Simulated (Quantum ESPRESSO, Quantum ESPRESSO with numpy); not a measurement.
```json
{"subject": "Band extrema and thermoelectric coefficients of MgI2 (invented, fluorite type)", "lattice_ang": [[0.0, 3.7638, 3.7638], [3.7638, 0.0, 3.7638], [3.7638, 3.7638, 0.0]], "atoms": [["Mg", 0.0, 0.0, 0.0], ["I", 0.25, 0.25, 0.25], ["I", 0.75, 0.75, 0.75]], "method": "DFT PBE, scalar-relativistic, plane waves, GBRV ultrasoft pseudopotentials", "program": "Quantum ESPRESSO 7.5 and Quantum ESPRESSO with numpy post-processing", "settings_of_one_run": "cutoff 45 Ry, 8×8×8 k-mesh, fixed occupations, SCF threshold 1.00e-11 Ry", "cost": "6 runs, 3.6 min in all on 4 MPI ranks of Arm Neoverse V1, shared host (the runs of this entry)", "notes": "The structure was built from a prototype and need not be the compound’s stable phase. Semilocal functionals usually give gaps that are too small, and light masses that are too light along with them. Spin–orbit coupling is left out, which can shift and split bands of the heavier elements. The structure was built on a prototype and is not known to exist; its stability against other structures was not tested. A zone-centre mode is imaginary: this structure is unstable and would distort. An elastic constant combination is negative: this structure is mechanically unstable.", "results": {"gap": "0.588 eV, indirect", "valence_band_maximum": "X", "conduction_band_minimum": "Γ", "electron_masses_m": "0.158, 0.158, 0.158", "hole_masses_m": "0.245, 2.1, 2.1", "hole_valleys": "3", "seebeck_coefficient_at_300_k_n_type_1e19_cm_minus3_x_y_z": "-101, -101, -101 µV/K", "seebeck_coefficient_at_300_k_p_type_1e19_cm_minus3_x_y_z": "405, 405, 405 µV/K"}}
```

[Launcher and loader lines and one remark on files are left out of these logs.]

[Logs are printed without paths, hosts, clocks, repeated set-up lines and the standing remarks that a program may print on its own settings, such as how far it seeks lower states.]

[Hosts, paths, dates, database ids (printed as entryN), source tags and the programs' standing remarks are cut or masked in the printed files.]
